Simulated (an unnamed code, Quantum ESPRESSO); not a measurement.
# HoIO (P4/nmm): modes at Γ and the response to a field

Aim: the zone-centre modes of HoIO (P4/nmm).

Calculated with Quantum ESPRESSO 7.5; DFT PBEsol, scalar-relativistic, plane waves, PseudoDojo norm-conserving, 4f in core pseudopotentials.

### Step 1. The structure

The structure is tetragonal, space group P4/nmm (No. 129). Conventional cell: a = 3.907 Å, b = 3.907 Å, c = 9.406 Å, α = 90.00°, β = 90.00°, γ = 90.00°. Ho has 4 O at 2.23 Å and 5 I at 3.36 to 4.06 Å and 8 Ho at 3.50 to 3.91 Å nearest. Nearest to I lie 5 Ho at 3.36 to 4.06 Å. Nearest to O lie 4 Ho at 2.23 Å. Farther neighbours and most contacts between anions are not listed.

### Step 2. A probe with smearing

A cheap run with smearing and empty bands tells whether the crystal has a gap, which decides between fixed occupations and smearing later on.

Input file probe.in:

```
&control
   calculation = 'scf'
   prefix = 'x'
   outdir = './tmp'
   pseudo_dir = './pseudo'
   tprnfor = .true.
   tstress = .true.
   verbosity = 'high'
/
&system
   ibrav = 6
   celldm(1) = 7.38350088
   celldm(3) = 2.40727749
   nat = 6
   ntyp = 3
   ecutwfc = 72.0
   input_dft = 'pbesol'
   occupations = 'smearing'
   smearing = 'gaussian'
   degauss = 0.01
/
&electrons
   conv_thr = 1.0d-07
   mixing_beta = 0.7
   electron_maxstep = 100
/
ATOMIC_SPECIES
 Ho    164.9303  Ho.upf
 I     126.9045  I.upf
 O      15.9990  O.upf
ATOMIC_POSITIONS crystal
 Ho     0.500000000   0.000000000   0.885641100
 Ho     0.000000000   0.500000000   0.114358900
 I      0.500000000   0.000000000   0.317511110
 I      0.000000000   0.500000000   0.682488890
 O      0.500000000   0.500000000   0.000000000
 O      0.000000000   0.000000000   0.000000000
K_POINTS automatic
 6 6 2 0 0 0
```

Launch:

```console
$ OMP_NUM_THREADS=1 mpirun -n 8 pw.x -nk 8 -in probe.in > probe.out
```

What it wrote:

```text
[banners, grids, parts of the stress and lines that vanish by symmetry left out]
Program PWSCF v.7.5
     IMPORTANT: XC functional enforced from input :
     Exchange-correlation= PBESOL
                           (   1   4  10   8   0   0   0)
[...]
kinetic-energy cutoff     =      72.0000  Ry
     charge density cutoff     =     288.0000  Ry
     scf convergence threshold =      1.0E-07
[...]
Exchange-correlation= PBESOL
                           (   1   4  10   8   0   0   0)
[...]
16 Sym. Ops., with inversion, found ( 8 have fractional translation)
[...]
(     0          1          0      )
                  (     0          0          1      )
[...]
(  0.0000000  1.0000000  0.0000000 )
                  (  0.0000000  0.0000000  1.0000000 )
[...]
(     0         -1          0      )
[...]
number of k points=    20  Gaussian smearing, width (Ry)=  0.0100
[...]
End of self-consistent calculation
[...]
the Fermi energy is     8.6291 ev
!    total energy              =    -294.85611519 Ry
[...]
convergence has been achieved in  12 iterations
[...]
atom    1 type  1   force =     0.00000000    0.00000000    0.01180655
     atom    2 type  1   force =     0.00000000    0.00000000   -0.01180655
     atom    3 type  2   force =     0.00000000    0.00000000   -0.00591018
     atom    4 type  2   force =     0.00000000    0.00000000    0.00591018
     atom    5 type  3   force =     0.00000000    0.00000000    0.00000000
     atom    6 type  3   force =     0.00000000    0.00000000    0.00000000
[...]
Total force =     0.018672     Total SCF correction =     0.000112
[...]
total   stress  (Ry/bohr**3)                   (kbar)     P=      -28.37
[...]
XML data file, charge density, pseudopotentials, collected wavefunctions

   JOB DONE.
```

It took 17 s on 8 MPI ranks of Arm Neoverse V2, shared host.

Numbers from this step:

```yaml
volume_per_atom: 23.93 Å³
pressure: -2.837 GPa
gap_on_the_k_mesh: 3.378 eV
```

A gap of 3.4 eV opens on this mesh, so the crystal is taken as an insulator; the start stands at -2.8 GPa.

### Step 3. Relaxing the cell and atoms

Frequencies change by per cents with a per cent of volume, so the structure is first brought to rest at this level of theory.

relax.in, as its differences from probe.in of step 2:

```diff
@@ -1,3 +1,3 @@
 &control
-   calculation = 'scf'
+   calculation = 'vc-relax'
    prefix = 'x'
@@ -7,3 +7,5 @@
    tstress = .true.
-   verbosity = 'high'
+   forc_conv_thr = 2.0d-05
+   etot_conv_thr = 1.0d-07
+   nstep = 40
 /
@@ -17,10 +19,14 @@
    input_dft = 'pbesol'
-   occupations = 'smearing'
-   smearing = 'gaussian'
-   degauss = 0.01
+   occupations = 'fixed'
+   nbnd = 26
 /
 &electrons
-   conv_thr = 1.0d-07
+   conv_thr = 1.0d-11
    mixing_beta = 0.7
    electron_maxstep = 100
+/
+&ions
+/
+&cell
+   press_conv_thr = 0.1
 /
```

Launch:

```console
$ OMP_NUM_THREADS=1 mpirun -n 8 pw.x -nk 8 -in relax.in > relax.out
```

What it wrote:

```text
[banners, grids, parts of the stress and lines that vanish by symmetry left out]
[banner, memory and clock lines left out]
Program PWSCF v.7.5

[...]
Exchange-correlation= PBESOL
                           (   1   4  10   8   0   0   0)
[...]
kinetic-energy cutoff     =      72.0000  Ry
     charge density cutoff     =     288.0000  Ry
     scf convergence threshold =      1.0E-11
[...]
energy convergence thresh.=      1.0E-07
     force convergence thresh. =      2.0E-05
     press convergence thresh. =      1.0E-01
     Exchange-correlation= PBESOL
                           (   1   4  10   8   0   0   0)
[...]
16 Sym. Ops., with inversion, found ( 8 have fractional translation)
[...]
number of k points=    20
[...]
End of self-consistent calculation
[...]
highest occupied, lowest unoccupied level (ev):     6.5044    9.8826
!    total energy              =    -294.85611520 Ry
[...]
convergence has been achieved in  16 iterations
[...]
atom    1 type  1   force =     0.00000000    0.00000000    0.01177787
     atom    2 type  1   force =     0.00000000    0.00000000   -0.01177787
     atom    3 type  2   force =     0.00000000    0.00000000   -0.00591919
     atom    4 type  2   force =     0.00000000    0.00000000    0.00591919
     atom    5 type  3   force =     0.00000000    0.00000000    0.00000000
     atom    6 type  3   force =     0.00000000    0.00000000    0.00000000
     Total force =     0.018642     Total SCF correction =     0.000002
[...]
total   stress  (Ry/bohr**3)                   (kbar)     P=      -28.35
[...]
number of bfgs steps    =   0
[...]
CELL_PARAMETERS (alat=  7.38350088)
[...]
ATOMIC_POSITIONS (crystal)
Ho               0.5000000000        0.0000000000        0.8863037409
Ho               0.0000000000        0.5000000000        0.1136962591
I                0.5000000000        0.0000000000        0.3171780872
I                0.0000000000        0.5000000000        0.6828219128
[...]
New effective cutoffs (rho, wfc):  291.15   72.79
[...]
End of self-consistent calculation
[...]
highest occupied, lowest unoccupied level (ev):     6.6998   10.0509
!    total energy              =    -294.85846906 Ry
[...]
convergence has been achieved in  10 iterations
[...]
atom    1 type  1   force =     0.00000000    0.00000000    0.00113327
     atom    2 type  1   force =     0.00000000    0.00000000   -0.00113327
     atom    3 type  2   force =     0.00000000    0.00000000   -0.00399950
     atom    4 type  2   force =     0.00000000    0.00000000    0.00399950
     atom    5 type  3   force =     0.00000000    0.00000000    0.00000000
     atom    6 type  3   force =     0.00000000    0.00000000    0.00000000
     Total force =     0.005879     Total SCF correction =     0.000002
[...]
total   stress  (Ry/bohr**3)                   (kbar)     P=      -15.17
[...]
number of bfgs steps    =   1
[...]
CELL_PARAMETERS (alat=  7.38350088)
[...]
ATOMIC_POSITIONS (crystal)
[...]
New effective cutoffs (rho, wfc):  294.79   73.70
[...]
End of self-consistent calculation
[...]
highest occupied, lowest unoccupied level (ev):     6.9124   10.2487
!    total energy              =    -294.85937639 Ry
[...]
convergence has been achieved in  10 iterations
[...]
total   stress  (Ry/bohr**3)                   (kbar)     P=       -0.12
[...]
number of bfgs steps    =  14
[...]
highest occupied, lowest unoccupied level (ev):     7.0982   10.4474
!    total energy              =    -294.85965739 Ry
[...]
convergence has been achieved in   9 iterations
[...]
Total force =     0.000829     Total SCF correction =     0.000001
[...]
total   stress  (Ry/bohr**3)                   (kbar)     P=       -0.09
[...]
number of bfgs steps    =  15
[...]
highest occupied, lowest unoccupied level (ev):     7.1076   10.4587
!    total energy              =    -294.85966564 Ry
[...]
convergence has been achieved in   9 iterations
[...]
Total force =     0.000394     Total SCF correction =     0.000004
[...]
total   stress  (Ry/bohr**3)                   (kbar)     P=       -0.02
[...]
number of bfgs steps    =  16
[...]
New effective cutoffs (rho, wfc):  299.12   74.80
[...]
highest occupied, lowest unoccupied level (ev):     7.1053   10.4584
!    total energy              =    -294.85966677 Ry
[...]
convergence has been achieved in   8 iterations
[...]
atom    5 type  3   force =     0.00000000    0.00000000    0.00000000
     atom    6 type  3   force =     0.00000000    0.00000000    0.00000000
     Total force =     0.000094     Total SCF correction =     0.000004
[...]
total   stress  (Ry/bohr**3)                   (kbar)     P=       -0.00
[...]
number of bfgs steps    =  17
[...]
CELL_PARAMETERS (alat=  7.38350088)
[...]
ATOMIC_POSITIONS (crystal)
[...]
New effective cutoffs (rho, wfc):  299.04   74.78
[...]
End of self-consistent calculation
[...]
highest occupied, lowest unoccupied level (ev):     7.1030   10.4566
!    total energy              =    -294.85966683 Ry
[...]
convergence has been achieved in   7 iterations
[...]
atom    1 type  1   force =     0.00000000    0.00000000   -0.00001483
     atom    2 type  1   force =     0.00000000    0.00000000    0.00001483
     atom    3 type  2   force =     0.00000000    0.00000000   -0.00000955
     atom    4 type  2   force =     0.00000000    0.00000000    0.00000955
[...]
Total force =     0.000025     Total SCF correction =     0.000001
[...]
total   stress  (Ry/bohr**3)                   (kbar)     P=        0.00
[...]
bfgs converged in  19 scf cycles and  18 bfgs steps
[...]
End of BFGS Geometry Optimization
     Final enthalpy           =    -294.8596668273 Ry
     File ./tmp/x.bfgs deleted, as requested
[...]
CELL_PARAMETERS (alat=  7.38350088)
[...]
ATOMIC_POSITIONS (crystal)
[...]
O                0.5000000000        0.5000000000        0.0000000000
O                0.0000000000        0.0000000000        0.0000000000
[...]
Final scf calculation at the relaxed structure.
[...]
kinetic-energy cutoff     =      72.0000  Ry
     charge density cutoff     =     288.0000  Ry
     scf convergence threshold =      2.7E-13
[...]
press convergence thresh. =      1.0E-01
     Exchange-correlation= PBESOL
                           (   1   4  10   8   0   0   0)
[...]
16 Sym. Ops., with inversion, found ( 8 have fractional translation)
[...]
number of k points=    20
[...]
End of self-consistent calculation
[...]
highest occupied, lowest unoccupied level (ev):     7.1030   10.4567
!    total energy              =    -294.85906567 Ry
[...]
convergence has been achieved in  21 iterations
[...]
atom    5 type  3   force =     0.00000000    0.00000000    0.00000000
     atom    6 type  3   force =     0.00000000    0.00000000    0.00000000
     Total force =     0.000037     Total SCF correction =     0.000000
[...]
total   stress  (Ry/bohr**3)                   (kbar)     P=       -1.00
[...]
XML data file, charge density, pseudopotentials, collected wavefunctions
```

The job ended after 4.2 min (8 MPI ranks).

The steps of the relaxation:

| step | energy less that of the first step (eV) | largest force (eV/Å) | pressure (GPa) | volume (Å³) |
| --- | --- | --- | --- | --- |
| 1 | 0.0000 | 0.3028 | -2.83 | 143.59 |
| 2 | -0.0320 | 0.1028 | -1.52 | 141.52 |
| 3 | -0.0444 | 0.1914 | -0.07 | 139.24 |
| 4 | -0.0457 | 0.1410 | -0.02 | 139.00 |
| 5 | -0.0468 | 0.0557 | -0.02 | 138.77 |
| 6 | -0.0470 | 0.0294 | -0.02 | 138.61 |
| 7 | -0.0471 | 0.0291 | -0.02 | 138.57 |
| 8 | -0.0471 | 0.0278 | -0.02 | 138.53 |
| 9 | -0.0472 | 0.0253 | -0.02 | 138.48 |
| 10 | -0.0473 | 0.0214 | -0.02 | 138.40 |
| 11 | -0.0475 | 0.0157 | -0.02 | 138.29 |
| 12 | -0.0477 | 0.0077 | -0.02 | 138.11 |
| 13 | -0.0479 | 0.0054 | -0.02 | 137.83 |
| 14 | -0.0480 | 0.0155 | -0.01 | 137.48 |
| 15 | -0.0481 | 0.0170 | -0.01 | 137.35 |
| 16 | -0.0482 | 0.0151 | -0.01 | 137.23 |
| 17 | -0.0483 | 0.0070 | 0.00 | 137.09 |
| 18 | -0.0483 | 0.0014 | 0.00 | 137.09 |
| 19 | -0.0483 | 0.0004 | 0.00 | 137.11 |
| 20 | -0.0401 | 0.0005 | -0.10 | 137.11 |

| conventional cell, symmetrised | before | after | change |
| --- | --- | --- | --- |
| a (Å) | 3.907 | 3.854 | -1.4 % |
| b (Å) | 3.907 | 3.854 | -1.4 % |
| c (Å) | 9.406 | 9.229 | -1.9 % |
| volume (Å³/atom) | 23.93 | 22.85 | -4.5 % |

The atoms that moved most (Å, as changes of fractional coordinates times the final cell):

| atom | dx | dy | dz | length |
| --- | --- | --- | --- | --- |
| I4 | 0.000 | 0.000 | -0.026 | 0.026 |
| I3 | 0.000 | 0.000 | 0.026 | 0.026 |
| Ho2 | 0.000 | 0.000 | 0.017 | 0.017 |
| Ho1 | 0.000 | 0.000 | -0.017 | 0.017 |

Final coordinates:

```
CELL_PARAMETERS angstrom
3.85437 0.00000 0.00000
0.00000 3.85437 0.00000
0.00000 0.00000 9.22901
ATOMIC_POSITIONS crystal
Ho 0.50000 0.00000 0.88380
Ho 0.00000 0.50000 0.11620
I 0.50000 0.00000 0.32033
I 0.00000 0.50000 0.67967
O 0.50000 0.50000 0.00000
O 0.00000 0.00000 0.00000
```

The last row of the table of steps is pw.x's closing run on a basis chosen anew for the final cell, so its energy can jump.

Read from the output:

- volume per atom: 22.85 Å³
- pressure: -0.09967 GPa
- gap on the k-mesh: 3.354 eV

The volume changes by -4.5 % from the cell with which this run began.

### Step 4. Ground state

The response is built on this ground state, so it is converged far tighter than an energy would need. With a gap, occupations are fixed, which also allows the response to an electric field.

Input file scf.in:

```
&control
   calculation = 'scf'
   prefix = 'x'
   outdir = './tmp'
   pseudo_dir = './pseudo'
   tprnfor = .true.
   tstress = .true.
/
&system
   ibrav = 6
   celldm(1) = 7.28370015
   celldm(3) = 2.39442767
   nat = 6
   ntyp = 3
   ecutwfc = 72.0
   input_dft = 'pbesol'
   occupations = 'fixed'
   nbnd = 26
/
&electrons
   conv_thr = 1.0d-12
   mixing_beta = 0.7
   electron_maxstep = 100
/
ATOMIC_SPECIES
 Ho    164.9303  Ho.upf
 I     126.9045  I.upf
 O      15.9990  O.upf
ATOMIC_POSITIONS crystal
 Ho     0.500000000   0.000000000   0.883803683
 Ho     0.000000000   0.500000000   0.116196317
 I      0.500000000   0.000000000   0.320333648
 I      0.000000000   0.500000000   0.679666352
 O      0.500000000   0.500000000   0.000000000
 O      0.000000000   0.000000000   0.000000000
K_POINTS automatic
 6 6 2 0 0 0
```

Launch:

```console
$ OMP_NUM_THREADS=1 mpirun -n 8 pw.x -nk 8 -in scf.in > scf.out
```

What it wrote:

```text
[banners, grids, parts of the stress and lines that vanish by symmetry left out]
[banner, memory and clock lines left out]
Program PWSCF v.7.5

[...]
Exchange-correlation= PBESOL
                           (   1   4  10   8   0   0   0)
[...]
kinetic-energy cutoff     =      72.0000  Ry
     charge density cutoff     =     288.0000  Ry
     scf convergence threshold =      1.0E-12
[...]
Exchange-correlation= PBESOL
                           (   1   4  10   8   0   0   0)
[...]
16 Sym. Ops., with inversion, found ( 8 have fractional translation)
[...]
number of k points=    20
[...]
End of self-consistent calculation
[...]
highest occupied, lowest unoccupied level (ev):     7.1030   10.4567
!    total energy              =    -294.85906567 Ry
[...]
convergence has been achieved in  16 iterations
[...]
atom    1 type  1   force =     0.00000000    0.00000000   -0.00002084
     atom    2 type  1   force =     0.00000000    0.00000000    0.00002084
     atom    3 type  2   force =     0.00000000    0.00000000   -0.00001613
     atom    4 type  2   force =     0.00000000    0.00000000    0.00001613
     atom    5 type  3   force =     0.00000000    0.00000000    0.00000000
     atom    6 type  3   force =     0.00000000    0.00000000    0.00000000
     Total force =     0.000037     Total SCF correction =     0.000002
[...]
total   stress  (Ry/bohr**3)                   (kbar)     P=       -1.00
[...]
XML data file, charge density, pseudopotentials, collected wavefunctions
```

It took 20 s on 8 MPI ranks.

The cell stands at -0.100 GPa, close enough for phonons.

(Part 1 of 4 ends here.)

[Host names and launcher messages were left out of these logs when they were recorded.]

[Logs are printed without paths, hosts, clocks, repeated set-up lines and the standing remarks that a program may print on its own settings, such as how far it seeks lower states.]

[Hosts, paths, dates, database ids (printed as entryN), source tags and the programs' standing remarks are cut or masked in the printed files.]
